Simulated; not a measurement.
# InP/GaAs: short-period superlattices

Wanted: band edges and complex bands along the stacking of InP/GaAs. The crystals are InP zinc blende(111) and GaAs zinc blende(111), on a common net of side 4.14 Å (-1.8 % and +1.8 % against typed lattice constants near PBE's). Layer spacings come from each crystal relaxed along the normal on that net, and the joins take the mean spacing. The stacks are then relaxed. The first steps treat the bulk crystals alone. r2SCAN has lattice constants of its own, so the true strain differs.

Calculated with an electronic-structure code; r2SCAN DFT, plane waves, PAW files, in the first sound run; inputs show where later runs differ.

## Step 1: Starting point

Symmetry: R3m, No. 160, trigonal system. Conventional cell: a = 4.140 Å, b = 4.140 Å, c = 10.451 Å, α = 90.00°, β = 90.00°, γ = 120.00°. Nearest to In lie 4 P at 2.54 to 2.61 Å. Nearest to P lie 4 In at 2.54 to 2.61 Å. Farther neighbours are not listed.

## Step 2: Relaxing along the normal, strain -0.0176, crystal InP zinc blende(111)

The crystal is held to the common net and relaxed along the normal.

Input file input.yaml:

```yaml
crystal:
  lattice:
    - [4.14, 0.0, 0.0]
    - [-2.07, 3.5853451717, 0.0]
    - [0.0, 0.0, 10.4505175077]
  atoms:
    - { symbol: In, position: [0.0, 0.0, 0.0] }
    - { symbol: P, position: [0.0, 0.0, 0.25] }
    - { symbol: In, position: [0.3333333333, 0.6666666667, 0.3333333333] }
    - { symbol: P, position: [0.3333333333, 0.6666666667, 0.5833333333] }
    - { symbol: In, position: [0.6666666667, 0.3333333333, 0.6666666667] }
    - { symbol: P, position: [0.6666666667, 0.3333333333, 0.9166666667] }
kpoints:
  mp_grid: { grid: [6, 6, 4] }
scf:
  occupations: { method: fixed }
  max_iter: 120
hamiltonian:
  xc: r2scan
output: {}
relax:
  f_tol: 0.01
  max_steps: 40
  cell: { fix: [a, b, angles] }
```

The run is started by

```console
$ dft run input.yaml --threads 4 --pin off --max-ram 8192MiB --backend cpu --events-out ev --progress --plain --runs-dir out
```

Numbers of over 12 decimals in the logs are rounded to 6 here.

The program printed:

```text
Engine: dft, aarch64-unknown-linux-gnu
Pseudopotentials: kind: paw
Pseudopotential: In, paw, valence charge 13, recommended cutoff 500 eV (meta_gga), In.paw
Pseudopotential: P, paw, valence charge 5, recommended cutoff 500 eV (meta_gga), P.paw
Functional definition: r2SCAN
  parameter k0 = 0.174
  parameter k1 = 0.065
  parameter a1 = 4.9479
  exchange = r2scan_x(k0 = k0, k1 = k1, a1 = a1)
  correlation = r2scan_c
Crystal: 6 atoms, lattice volume = 155.120 Å³
Basis set: ecut = 500 eV, 3921 PW (Γ), exchange–correlation on 128×128×320 points (64 copies of the dense FFT grid, shifted against one another)
Bands: 33, of which v1, the nominal top of the filled ones, is band 27 counted from 1 (26 counted from 0)
Symmetry: 18 space group operations
Space group: R3m (ITA 160), of the structure as read, at distance tolerance 5.4e-5 Å
k-points: 24 of 144 (time reversal used)
Non-local potential: In, projectors of the file, l = 0: 2, l = 1: 2, l = 2: 2, l = 3: 2
Non-local potential: P, projectors of the file, l = 0: 2, l = 1: 2, l = 2: 2
PAW form: soft (Blöchl's): semilocal exchange-correlation on the pseudo side does not see the compensation charge
PAW frozen core: In, regenerated for the run's functional (the file was generated under x = pbe(κ = 0.804, μ = 0.219515), c = pbe(β = 0.066725))
PAW frozen core: P, regenerated for the run's functional (the file was generated under x = pbe(κ = 0.804, μ = 0.219515), c = pbe(β = 0.066725))
PAW one-centre angular grid: In, 590 points (default); XC on 289 of its mesh's 2783 points in the sphere
PAW one-centre angular grid: P, 302 points (default); XC on 160 Gauss nodes
Initial density: superposition of atomic densities (neutral atoms: chi_scale 0, normalization atom), corrected by the library's trained network
Initial wavefunctions: pseudopotential atomic-orbital guess
Functional: x = r2scan, c = r2scan; τ floored in thin density (d = 2e-4 eV/Å³)
SCF iter   1: F=—  HF=-19115.140439 eV  |F-HF|=—  |Δ(HF+E_count)|=         —  Δρ=6.56e-3  dr2=5.11e-2  dr2_τ=3.10e-2  ethr=1.77e-3  ⟨swp⟩=5.3  Hψ=3277  notcnv=0  defer=77
preconditioner: auto → Resta (q_TF=auto, 2.288 Å⁻¹)  ε∞=3.5  [insulator: Δε(μ)=0.901 eV  Ē_g=13.963 eV  n_scr=36 (ndim 8)  ℏωp=21.9 eV  f_vac=0.024  ε∞_Penn≈3.5]
SCF iter   2: F=—  HF=-19115.162001 eV  |F-HF|=—  |Δ(HF+E_count)|=   2.16e-2  Δρ=2.54e-3  dr2=6.46e-3  dr2_τ=2.74e-4  ethr=9.46e-5  ⟨swp⟩=3.3  Hψ=1755  notcnv=0  defer=91
SCF iter   3: F=—  HF=-19115.162409 eV  |F-HF|=—  |Δ(HF+E_count)|=   4.09e-4  Δρ=8.49e-4  dr2=9.58e-4  dr2_τ=2.51e-5  ethr=1.20e-5  ⟨swp⟩=3.2  Hψ=1402  notcnv=0  defer=65
automatic band count: iteration 3 solves 32 bands in place of 33: the levels show a gap, and the empty bands left out lie too high to hold charge; the band table lists the bands solved (type scf.n_extra_bands for more)
SCF iter   4: F=—  HF=-19115.162627 eV  |F-HF|=—  |Δ(HF+E_count)|=   2.18e-4  Δρ=9.01e-5  dr2=1.99e-5  dr2_τ=3.96e-7  ethr=1.77e-6  ⟨swp⟩=2.8  Hψ=1200  notcnv=0  defer=65
SCF iter   5: F=—  HF=-19115.162696 eV  |F-HF|=—  |Δ(HF+E_count)|=   6.92e-5  Δρ=2.32e-5  dr2=7.72e-7  dr2_τ=5.39e-8  ethr=3.69e-8  ⟨swp⟩=2.1  Hψ=1375  notcnv=0  defer=61
SCF iter   6: F=-19115.162696 eV  HF=-19115.162696 eV  |F-HF|=2.70e-8  |Δ(HF+E_count)|=   4.02e-8  Δρ=6.34e-6  dr2=6.81e-8  dr2_τ=4.63e-9  ethr=1.85e-10  ⟨swp⟩=5.6  Hψ=3055  notcnv=0
SCF 1 converged in 6 iterations: F = -19115.162696 eV  dr2 = 6.81e-8
  greatest PAW one-centre occupation: 0.981 electrons in one spin orbital (limit 2), on the In atom at site 4 (counted from 0), in its partial waves of l = 2
relax step   1: F+E_penalty+E_count = -19115.16269648 eV  Δ(F+E_penalty+E_count) = +0.000e0 eV  max|allowed force component| = 2.336e-1 eV/Å  Δτ_max = 0.0000 Å  P = -0.137 GPa  Ω = 155.120 Å³  fix = [a, b, alpha, beta, gamma]  reactions: a +1.198, b +1.198 GPa  (6 SCF iters, dr2 threshold 1.00e-7 eV, accepted)
Crystal: 6 atoms, lattice volume = 151.508 Å³
Basis set: ecut = 500 eV, 3811 PW (Γ), exchange–correlation on 128×128×320 points (64 copies of the dense FFT grid, shifted against one another)
Initial density: handed on by an earlier stage of this run
Initial wavefunctions: those handed on with the density
iter 1 solved again at ethr=7.41e-6 eV; its pass at ethr=3.10e-3 eV (dr2=4.00e-3 eV) is discarded
SCF iter   1: F=—  HF=-19115.148539 eV  |F-HF|=—  |Δ(HF+E_count)|=         —  Δρ=1.42e-3  dr2=4.41e-3  dr2_τ=1.88e-2  ethr=7.41e-6  ⟨swp⟩=3.3  Hψ=4215  notcnv=0  defer=43
automatic band count: iteration 1 solves 31 bands in place of 33: the levels show a gap, and the empty bands left out lie too high to hold charge; the band table lists the bands solved (type scf.n_extra_bands for more)
preconditioner: auto → Resta (q_TF=auto, 2.297 Å⁻¹)  ε∞=3.7  [insulator: Δε(μ)=1.089 eV  Ē_g=13.475 eV  n_scr=36 (ndim 8)  ℏωp=22.2 eV  f_vac=0.010  ε∞_Penn≈3.7]
SCF iter   2: F=—  HF=-19115.188333 eV  |F-HF|=—  |Δ(HF+E_count)|=   3.98e-2  Δρ=9.40e-4  dr2=1.97e-3  dr2_τ=3.53e-5  ethr=7.41e-6  ⟨swp⟩=4.1  Hψ=1565  notcnv=0  defer=42
SCF iter   3: F=—  HF=-19115.188021 eV  |F-HF|=—  |Δ(HF+E_count)|=   3.11e-4  Δρ=2.79e-4  dr2=1.24e-4  dr2_τ=1.21e-5  ethr=3.65e-6  ⟨swp⟩=2.0  Hψ=1077  notcnv=0  defer=42
SCF iter   4: F=—  HF=-19115.188114 eV  |F-HF|=—  |Δ(HF+E_count)|=   9.23e-5  Δρ=9.90e-5  dr2=1.62e-5  dr2_τ=5.82e-7  ethr=2.30e-7  ⟨swp⟩=3.0  Hψ=1448  notcnv=0  defer=42
SCF iter   5: F=—  HF=-19115.188118 eV  |F-HF|=—  |Δ(HF+E_count)|=   4.51e-6  Δρ=4.05e-5  dr2=3.99e-6  dr2_τ=7.09e-8  ethr=2.99e-8  ⟨swp⟩=2.8  Hψ=1420  notcnv=0  defer=42
SCF iter   6: F=-19115.188118 eV  HF=-19115.188118 eV  |F-HF|=7.88e-8  |Δ(HF+E_count)|=   3.29e-7  Δρ=1.80e-5  dr2=5.20e-7  dr2_τ=6.95e-9  ethr=1.11e-9  ⟨swp⟩=3.8  Hψ=3315  notcnv=0
SCF 2 converged in 6 iterations: F = -19115.188118 eV  dr2 = 5.20e-7
relax step   2: F+E_penalty+E_count = -19115.18811790 eV  Δ(F+E_penalty+E_count) = -2.542e-2 eV  max|allowed force component| = 4.166e-2 eV/Å  Δτ_max = 0.0065 Å  P = +1.435 GPa  Ω = 151.508 Å³  energy of the carried Pulay correction = +3.364e-4 eV  fix = [a, b, alpha, beta, gamma]  reactions: a +1.581, b +1.581 GPa  (6 SCF iters, dr2 threshold 6.00e-7 eV, accepted)
Crystal: 6 atoms, lattice volume = 152.722 Å³
Basis set: ecut = 500 eV, 3859 PW (Γ), exchange–correlation on 128×128×320 points (64 copies of the dense FFT grid, shifted against one another)
iter 1 solved again at ethr=7.27e-7 eV; its pass at ethr=3.10e-3 eV (dr2=3.93e-4 eV) is discarded
SCF iter   1: F=—  HF=-19115.187095 eV  |F-HF|=—  |Δ(HF+E_count)|=         —  Δρ=4.33e-4  dr2=3.88e-4  dr2_τ=1.86e-3  ethr=7.27e-7  ⟨swp⟩=3.1  Hψ=4154  notcnv=0  defer=43
automatic band count: iteration 1 solves 31 bands in place of 33: the levels show a gap, and the empty bands left out lie too high to hold charge; the band table lists the bands solved (type scf.n_extra_bands for more)
preconditioner: auto → Resta (q_TF=auto, 2.294 Å⁻¹)  ε∞=3.7  [insulator: Δε(μ)=1.070 eV  Ē_g=13.445 eV  n_scr=36 (ndim 8)  ℏωp=22.1 eV  f_vac=0.015  ε∞_Penn≈3.7]
SCF iter   2: F=—  HF=-19115.191716 eV  |F-HF|=—  |Δ(HF+E_count)|=   4.62e-3  Δρ=3.38e-4  dr2=2.60e-4  dr2_τ=1.77e-6  ethr=7.18e-7  ⟨swp⟩=3.0  Hψ=1498  notcnv=0  defer=42
SCF iter   3: F=—  HF=-19115.191672 eV  |F-HF|=—  |Δ(HF+E_count)|=   4.38e-5  Δρ=1.16e-4  dr2=2.34e-5  dr2_τ=1.18e-6  ethr=4.81e-7  ⟨swp⟩=2.0  Hψ=1003  notcnv=0  defer=42
SCF iter   4: F=—  HF=-19115.191676 eV  |F-HF|=—  |Δ(HF+E_count)|=   3.63e-6  Δρ=2.93e-5  dr2=1.33e-6  dr2_τ=3.33e-8  ethr=4.33e-8  ⟨swp⟩=2.3  Hψ=1245  notcnv=0  defer=42
SCF iter   5: F=-19115.191676 eV  HF=-19115.191676 eV  |F-HF|=1.92e-7  |Δ(HF+E_count)|=   5.70e-7  Δρ=1.31e-5  dr2=4.42e-7  dr2_τ=9.08e-9  ethr=1.11e-9  ⟨swp⟩=5.0  Hψ=2996  notcnv=0
SCF 3 converged in 5 iterations: F = -19115.191676 eV  dr2 = 4.42e-7
relax step   3: F+E_penalty+E_count = -19115.19167602 eV  Δ(F+E_penalty+E_count) = -3.558e-3 eV  max|allowed force component| = 6.361e-3 eV/Å  Δτ_max = 0.0016 Å  P = +0.849 GPa  Ω = 152.722 Å³  energy of the carried Pulay correction = +2.225e-4 eV  fix = [a, b, alpha, beta, gamma]  reactions: a +1.333, b +1.333 GPa  (5 SCF iters, dr2 threshold 6.00e-7 eV, accepted)
[...]
relax step   4: F+E_penalty+E_count = -19115.19172735 eV  Δ(F+E_penalty+E_count) = -5.134e-5 eV  max|allowed force component| = 4.628e-4 eV/Å  Δτ_max = 0.0000 Å  P = +0.900 GPa  Ω = 152.614 Å³  energy of the carried Pulay correction = +2.326e-4 eV  fix = [a, b, alpha, beta, gamma]  reactions: a +1.351, b +1.351 GPa  (4 SCF iters, dr2 threshold 3.55e-8 eV, accepted)
Basis set: ecut = 500 eV, 3859 PW (Γ), exchange–correlation on 128×128×300 points (64 copies of the dense FFT grid, shifted against one another)
Initial wavefunctions: pseudopotential atomic-orbital guess (no wavefunctions were taken with the density)
iter 1 solved again at ethr=5.55e-8 eV; its pass at ethr=3.10e-3 eV (dr2=3.00e-5 eV) is discarded
SCF iter   1: F=—  HF=-19115.191486 eV  |F-HF|=—  |Δ(HF+E_count)|=         —  Δρ=1.27e-5  dr2=3.53e-8  dr2_τ=1.79e-7  ethr=5.55e-8  ⟨swp⟩=4.6  Hψ=5707  notcnv=0  defer=93
preconditioner: auto → Resta (q_TF=auto, 2.295 Å⁻¹)  ε∞=3.5  [insulator: Δε(μ)=1.065 eV  Ē_g=13.946 eV  n_scr=36 (ndim 8)  ℏωp=22.1 eV  f_vac=0.014  ε∞_Penn≈3.5]
SCF iter   2: F=—  HF=-19115.191516 eV  |F-HF|=—  |Δ(HF+E_count)|=   3.00e-5  Δρ=6.69e-6  dr2=1.20e-8  dr2_τ=6.73e-9  ethr=6.55e-11  ⟨swp⟩=3.0  Hψ=1619  notcnv=0  defer=86
SCF iter   3: F=—  HF=-19115.191516 eV  |F-HF|=—  |Δ(HF+E_count)|=   6.31e-8  Δρ=5.79e-7  dr2=2.96e-10  dr2_τ=1.26e-10  ethr=2.23e-11  ⟨swp⟩=2.7  Hψ=1402  notcnv=0  defer=86
SCF iter   4: F=-19115.191516 eV  HF=-19115.191516 eV  |F-HF|=2.18e-11  |Δ(HF+E_count)|=  4.80e-10  Δρ=1.63e-7  dr2=3.54e-11  dr2_τ=3.97e-12  ethr=1.00e-12  ⟨swp⟩=5.3  Hψ=3090  notcnv=0
SCF 5 converged in 4 iterations: F = -19115.191516 eV  dr2 = 3.54e-11
relax step   5: F+E_penalty+E_count = -19115.19151603 eV  Δ(F+E_penalty+E_count) = +2.113e-4 eV  max|allowed force component| = 4.639e-4 eV/Å  Δτ_max = 0.0000 Å  P = +0.898 GPa  Ω = 152.614 Å³  fix = [a, b, alpha, beta, gamma]  reactions: a +1.351, b +1.351 GPa  stress off target by 6.02e-3 GPa on what of the cell is left free  SCF on the basis re-selected at this cell (its energy is not comparable with the rows above)  (4 SCF iters)
basis re-selected at this cell: Δ(F+E_penalty+E_count) = +2.113e-4 eV, ΔP = -0.001 GPa vs the last step (what re-selecting the basis moved, of the pressure what is left beyond the Pulay correction that the steps carried, after the strain that the cell walked since its last selection, with what the two solves' SCF thresholds leave and, on support functions, any second-order correction that the steps lacked; it is no measure of the basis error at this ecutwfc). The dense FFT grid was sized anew with the basis: this SCF ran on 32×32×75 points, the steps before it on 32×32×80, so part of this shift can come from that change (see relax.cell in the input reference). [rest of the remark cut]
SCF converged after 4 iterations
Free energy (F): -19115.191516 eV
Harris-Foulkes:  -19115.191516 eV  (|F-HF|=2.18e-11)
Internal energy: -19115.191516 eV  (E = F + TS)
E sigma→0 (E₀):  -19115.191516 eV
Fermi energy:    6.716933 eV
--- Per-component energies (eV) ---
  E_band       = -190.893726
  E_kinetic    = 939.303554
  E_local      = -4218.387706  (includes V_loc(G=0)·N_el)
  E_nonlocal   = 1204.689260
  E_hartree    = 1666.840339
  E_xc         = -776.859793
  E_vxc        = -513.507956  (∫ρ·V_xc dr)
  E_paw        = -14284.208781  (= ΣΔE_a)
  E_vpaw       = -967.324117  (= ΣTr[D̂ρ^β])
  E_aug_tail   = 0.000025  (compensation charges beyond the density's cutoff)
  E_vtau       = 30.652703  (kinetic-family band-sum trace: ∫τ·v_τ [+ j·A + Jᵃ·Aᵃ] dr)
  E_ewald      = -3649.192525
  E_core_change = 2.624111  (= ΣΔE_core)
  E_smearing   = -0.000000  (= −TS)
  E_closure    = 0.000000  (closes the sum)
  Σ components = -19115.191516   (vs F -19115.191516, Δ=0.00e0)
--- Forces (eV/Å), atoms counted from 1 ---
  atom   1  In     0.00000000    -0.00000000     0.00046482
  atom   2  P      0.00000000     0.00000000    -0.00046308
  atom   3  In     0.00000000    -0.00000000     0.00046482
  atom   4  P      0.00000000     0.00000000    -0.00046308
  atom   5  In     0.00000000    -0.00000000     0.00046482
  atom   6  P      0.00000000     0.00000000    -0.00046308
  max |Σ_I F_I| component: 5.23e-6 eV/Å
--- Stress (GPa, compression-positive) ---
        1.350534       0.000000      -0.000000
       -0.000000       1.350534       0.000000
       -0.000000       0.000000      -0.006024
  P = ⅓ Tr σ = 0.8983 GPa (8.983 kbar)
--- Relaxed structure (4 steps of the walk, 4 accepted, 1 SCFs on fresh bases) ---
  F+E_penalty+E_count = -19115.19151603 eV   max|allowed force component| = 4.639e-4 eV/Å   (the final SCF, on the basis selected at the relaxed cell)
  cell:  # Å, volume = 152.6142 Å³
    - [4.140000, 0, 0]
    - [-2.070000, 3.585345, 0]
    - [0, 0, 10.281672]
  atoms:
    - { symbol: In, position: [2.167504077078879e-19, 0, 0.000773414] }
    - { symbol: P, position: [-2.1675040770788794e-19, 0, 0.249227] }
    - { symbol: In, position: [0.333333, 0.666667, 0.334107] }
    - { symbol: P, position: [0.333333, 0.666667, 0.582560] }
    - { symbol: In, position: [0.666667, 0.333333, 0.667440] }
    - { symbol: P, position: [0.666667, 0.333333, 0.915893] }
```

Wall time 25 s (4 threads of Arm Neoverse V1, shared host); peak memory 0.74 GiB.

The steps of the relaxation:

| step | energy less that of the first step (eV) | largest force component (eV/Å) | pressure (GPa) | volume (Å³) |
| --- | --- | --- | --- | --- |
| 1 | 0.0000 | 0.2336 | -0.14 | 155.12 |
| 2 | -0.0254 | 0.0417 | 1.44 | 151.51 |
| 3 | -0.0290 | 0.0064 | 0.85 | 152.72 |
| 4 | -0.0290 | 0.0005 | 0.90 | 152.61 |
| 5* | -0.0288 | 0.0005 | 0.90 | 152.61 |

Relaxation steps marked * repeat the geometry before them on a plane-wave basis chosen anew for their cell, so energy and pressure can jump there.

The run keeps the 18 symmetry operations that it works with, so distortions that break them were not tested.

| conventional cell, symmetrised | before | after | change |
| --- | --- | --- | --- |
| a (Å) | 4.140 | 4.140 | +0.0 % |
| b (Å) | 4.140 | 4.140 | +0.0 % |
| c (Å) | 10.451 | 10.282 | -1.6 % |
| volume (Å³/atom) | 25.85 | 25.44 | -1.6 % |

The relaxed structure:

```xyz
6
Lattice="4.1400 0.0000 0.0000 -2.0700 3.5853 0.0000 0.0000 0.0000 10.2817" Properties=species:S:1:pos:R:3 pbc="T T T"
In    0.0000    0.0000    0.0080
P     0.0000    0.0000    2.5625
In    0.0000    2.3902    3.4352
P     0.0000    2.3902    5.9897
In    2.0700    1.1951    6.8624
P     2.0700    1.1951    9.4169
```

This step gave:

* free energy: -19115.1915 eV
* Fermi energy: 6.717 eV
* pressure: 0.8983 GPa

The relaxation ends with a largest force component of 4.6e-4 eV/Å.

## Step 3: Band edges, strain -0.0176, crystal InP zinc blende(111)

The band edges of this cell are searched, off the mesh as well.

Input file input.yaml:

```yaml
crystal:
  lattice:
    - [4.14, 0.0, 0.0]
    - [-2.07, 3.5853451717, 0.0]
    - [0.0, 0.0, 10.281671721]
  atoms:
    - { symbol: In, position: [0.0, 0.0, 0.0007734144] }
    - { symbol: P, position: [0.0, 0.0, 0.2492265856] }
    - { symbol: In, position: [0.3333333333, 0.6666666667, 0.3341067477] }
    - { symbol: P, position: [0.3333333333, 0.6666666667, 0.582559919] }
    - { symbol: In, position: [0.6666666667, 0.3333333333, 0.667440081] }
    - { symbol: P, position: [0.6666666667, 0.3333333333, 0.9158932523] }
kpoints:
  mp_grid: { grid: [8, 8, 4] }
  band_path: { path: [VBM, CBM], npoints: 24 }
scf:
  occupations: { method: fixed }
  max_iter: 120
hamiltonian:
  xc: r2scan
output:
  eigenvalues: true
checkpoint:
  write: InP.run
  compress: false
  write_wavefunctions: false
```

The program printed:

```text
[...]
Crystal: 6 atoms, lattice volume = 152.614 Å³
Basis set: ecut = 500 eV, 3859 PW (Γ), exchange–correlation on 128×128×300 points (64 copies of the dense FFT grid, shifted against one another)
Bands: 33, of which v1, the nominal top of the filled ones, is band 27 counted from 1 (26 counted from 0)
Symmetry: 18 space group operations
[...]
k-points: 35 of 256 (time reversal used)
[...]
SCF iter   1: F=—  HF=-19115.182219 eV  |F-HF|=—  |Δ(HF+E_count)|=         —  Δρ=6.62e-3  dr2=5.25e-2  dr2_τ=3.26e-2  ethr=1.77e-3  ⟨swp⟩=5.4  Hψ=4824  notcnv=0  defer=102
[...]
SCF iter   6: F=-19115.205278 eV  HF=-19115.205278 eV  |F-HF|=2.48e-8  |Δ(HF+E_count)|=   8.69e-9  Δρ=6.61e-6  dr2=7.07e-8  dr2_τ=4.94e-9  ethr=1.85e-10  ⟨swp⟩=11.9  Hψ=5354  notcnv=0
SCF 1 converged in 6 iterations: F = -19115.205278 eV  dr2 = 7.07e-8
[...]
NSCF: frozen V_eff on 34 k-points
[...]
SCF converged after 6 iterations
Free energy (F): -19115.205278 eV
[...]
Internal energy: -19115.205278 eV  (E = F + TS)
E sigma→0 (E₀):  -19115.205278 eV
Fermi energy:    6.714430 eV
[...]
--- Band table (eV; the first three rows and the last of 35) ---
  k-point 0: bands = [... 23 lower, 5.9440, 6.6186, 6.7144, 6.7144, 7.7801, 8.7895, 8.7895, 11.0163, ... 2 higher]
  k-point 1: bands = [... 23 lower, 6.1640, 6.1640, 6.6284, 6.6284, 8.4053, 8.6791, 8.9195, 11.0604, ... 2 higher]
  k-point 2: bands = [... 23 lower, 6.4156, 6.4156, 6.4156, 6.4156, 8.6387, 8.8978, 8.8978, 11.4630, ... 2 higher]
  k-point 34: bands = [... 23 lower, 3.9524, 4.3349, 4.3349, 4.9892, 10.1130, 10.5563, 10.5563, 11.1057, ... 2 higher]
```

Elapsed: 26 s, on 4 threads; peak memory 0.74 GiB.

This step gave:

```yaml
free_energy: -19115.2053 eV
fermi_energy: 6.714 eV
gap_on_the_k_mesh: 1.066 eV
gap_on_path: 1.066 eV, by band count; negative where bands overlap
edge_places_on_path: 0, 0 1/A along the path
```

Levels at VBM (eV): -4.71, -4.71, -0.77, -0.77, -0.77, -0.77, -0.10, 0.00, 0.00, 1.07, 2.08, 2.08, 4.30, 4.45, 4.45.

The searched edges give 1.07 eV, as on the mesh.

(Part 1 of 5 ends here.)

[Logs are printed without paths, hosts, clocks, repeated set-up lines and the standing remarks that a program may print on its own settings, such as how far it seeks lower states.]

[Hosts, paths, dates, database ids (printed as entryN), source tags and the programs' standing remarks are cut or masked in the printed files.]
